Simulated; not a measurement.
## 1 ML Co on Ta(001), 2 substrate layers: exchange against strain, a fit and a prediction

How does one exchange coupling of 1 ML Co on Ta(001), 2 substrate layers follow strain? One row of the series is withheld as a test of the fit.

Program: an electronic-structure code. Level of theory: PBE; plane-wave spin-polarised DFT, collinear, PAW, exchange couplings from one run's states; PAW set soft_1. Results are calculated unless marked as measured.

In doubt: couplings from runs with rigid moments are approximate, which bears on exchange couplings and what follows from them.

### Step 1. Starting point

The cell holds 6 atoms: 4 Ta and 2 Co. Its edges and angles: a = 6.605 Å, b = 4.671 Å, c = 16.966 Å, α = 90.0°, β = 90.0°, γ = 45.0°. pseudomorphic film on a typed substrate lattice, hard-sphere layer spacings, unrelaxed, 14 A of vacuum. Vacuum lies along c.

### Step 2. The reference run

Input file input.yaml:

```yaml
crystal:
  lattice:
    - [6.60512, 0.0, 0.0]
    - [3.30256, 3.30256, 0.0]
    - [0.0, 0.0, 16.966278]
  atoms:
    - { symbol: Ta, position: [0.0, 0.0, 0.412583] }
    - { symbol: Ta, position: [0.5, 0.0, 0.412583] }
    - { symbol: Ta, position: [0.0, 0.5, 0.50991] }
    - { symbol: Ta, position: [0.5, 0.5, 0.50991] }
    - { symbol: Co, position: [0.0, 0.0, 0.587417], spin: 1.3 }
    - { symbol: Co, position: [0.5, 0.0, 0.587417], spin: -1.3 }
magnetization:
  spin_polarized: true
kpoints:
  mp_grid: { grid: [6, 12, 1] }
  band_path:
    path:
      - [0.0, 0.0, 0.0]
      - [-0.5, -0.5, 0.0]
      - [0.0, -0.5, 0.0]
      - [0.0, 0.0, 0.0]
    npoints: 11
hamiltonian:
  xc: pbe
  pseudopotentials: { kind: paw, paw: { folder: soft_1 } }
scf:
  occupations: { method: fermi_dirac, width: 0.1 }
  lower_state_search: "off"
output:
  write_bands: true
  eigenstates:
    nscf_kmesh: { grid: [10, 20, 1] }
    top_band: c86
    exchange_couplings: { magnetic: [{ species: Co }], moments: rigid }
checkpoint:
  read: ground.run
```

Started as:

```
$ dft run input.yaml --threads 4 --pin off --max-ram 8192MiB --backend cpu --events-out ev --progress --plain --runs-dir out
```

Numbers of over 12 decimals in the logs are rounded to 6 here.

The log of the run:

```text
[...]
k-point 0 ↑: bands = [... 39 lower, 1.0093, 1.5587, 1.8553, 1.9706, 2.2537, 2.2537, 2.3626, 2.3626, ... 7 higher]
  k-point 1 ↑: bands = [... 39 lower, 1.0292, 1.4471, 1.8040, 1.9464, 2.1864, 2.3143, 2.3654, 2.4188, ... 7 higher]
  k-point 2 ↑: bands = [... 39 lower, 1.0599, 1.2467, 1.7531, 1.9215, 1.9548, 2.2561, 2.3142, 2.7205, ... 7 higher]
  k-point 15 ↓: bands = [... 39 lower, 1.0173, 1.0349, 1.1501, 1.5302, 1.8925, 2.1553, 2.2293, 2.3258, ... 7 higher]
[key lines of the parts left out:]
SCF converged after 3 iterations
Magnetization: -0.0000 μB (43.0000 up, 43.0000 down)
Free energy (F): -49978.294871 eV
Fermi energy:    1.899581 eV
```

Wall time 4.1 min (4 threads of Arm Neoverse V1, shared host); peak memory 2.2 GiB; 16 min of CPU time.

The state is antiferromagnetic, the couplings are taken by the formula for rigid moments, and E = −Σ J_ij e_i·e_j over ordered pairs of unit vectors. The series follows the Co–Co pairs at 3.30 Å that are the strongest in this run. The other runs scale the plane of the sheet and the atoms with it by 1 + ε, without relaxing, and converge the same order anew.

### Step 3. The series

| strain ε (%) | J (meV) | mean-field temperature (K) | largest moment (μB) | cheapest rotation on the mesh | gap |
| --- | --- | --- | --- | --- | --- |
| -4 | -3.318 | 128 | 1.05 | not negative | none |
| -2 | -4.459 | 162 | 1.18 | not negative | none |
| -1 | ? | ? | ? | ? | ? |
| 0 | -5.55 | 192 | 1.32 | not negative | none |
| +2 | -6.357 | 215 | 1.44 | not negative | none |
| +4 | -6.735 | 227 | 1.55 | not negative | none |

The cheapest rotation is the lowest energy of a small turn of the moments; a negative one marks a state that is not the lowest by its couplings. Wanted: J at strain ε = -1 %.

### Step 4. The fit

J is a net of several terms, and no law is assured; as a first guess try a power of the distance, |J| ∝ d^(−n), a straight line of ln|J| against ln(1 + ε): ln|J| = a + b ln(1 + ε), with n = −b.

| x = ln(1 + ε) | y = ln\|J\| | x − x̄ | y − ȳ | fit |
| --- | --- | --- | --- | --- |
| -0.04082 | 1.199 | -0.0404 | -0.434 | 1.274 |
| -0.02020 | 1.495 | -0.0198 | -0.138 | 1.457 |
| 0 | 1.714 | 4.0e-4 | 0.0808 | 1.637 |
| 0.01980 | 1.850 | 0.0202 | 0.217 | 1.812 |
| 0.03922 | 1.907 | 0.0396 | 0.274 | 1.985 |

With x̄ = -4.00e-4 and ȳ = 1.633, least squares gives b = Σ(x − x̄)(y − ȳ)/Σ(x − x̄)² = 8.875 and a = ȳ − b x̄ = 1.637. At x = -0.01005 the line gives y = 1.547, so J = -4.70 meV.

### Step 5. What came out

* J predicted by the fit: -4.70 meV
* J of the withheld run: -5.03 meV
* mean-field temperature of the withheld run: 178 K
* largest moment of the withheld run: 1.25 μB
* its cheapest rotation and gap: not negative, none

**Reading.** The fit predicts -4.70 meV, and the withheld run gave -5.03 meV: a miss of 6.5 %. The line holds the rows used within 9 % of J, so the simple law is only rough over this range. No exponent is read from so poor a fit. In 6 of the 6 runs the program gave no Tyablikov temperature (low dimensional). At constrained moments the reference run gives -5.94 meV for these pairs.

Caveats: Computed site moments are counted inside spheres whose size follows the cell. Couplings at rigid moments can miss size and sign. Atoms were strained with the cell and not relaxed. Temperatures are mean-field values for classical spins, which lie above the model's own transition. Against total energies, these couplings put the other orders at 23 meV («antiferro q=(0,1/2,0) +−», self-consistent 28) and 44 meV («ferro +», self-consistent 33) a magnetic atom above «antiferro q=(1/2,1/2,0) +−» (free energies at a smearing of 0.1 eV; pairs out to 6.6 Å, the last 1 Å of which moves the sums by up to 1.0e-4 meV; q in fractions of the reciprocal vectors of the smallest cell). The program's own search for lower states was off in the run that this rests on.

[Logs and program files are shortened in this print: banners, set-up blocks, solver, clock and traceback lines can be left out without a mark of their own.]

[Logs are printed without paths, hosts, clocks, repeated set-up lines and the standing remarks that a program may print on its own settings, such as how far it seeks lower states.]

[Hosts, paths, dates, database ids (printed as entryN), source tags and the programs' standing remarks are cut or masked in the printed files.]

[Where a cell is said to come from a database of computed structures, the database is the Materials Project.]
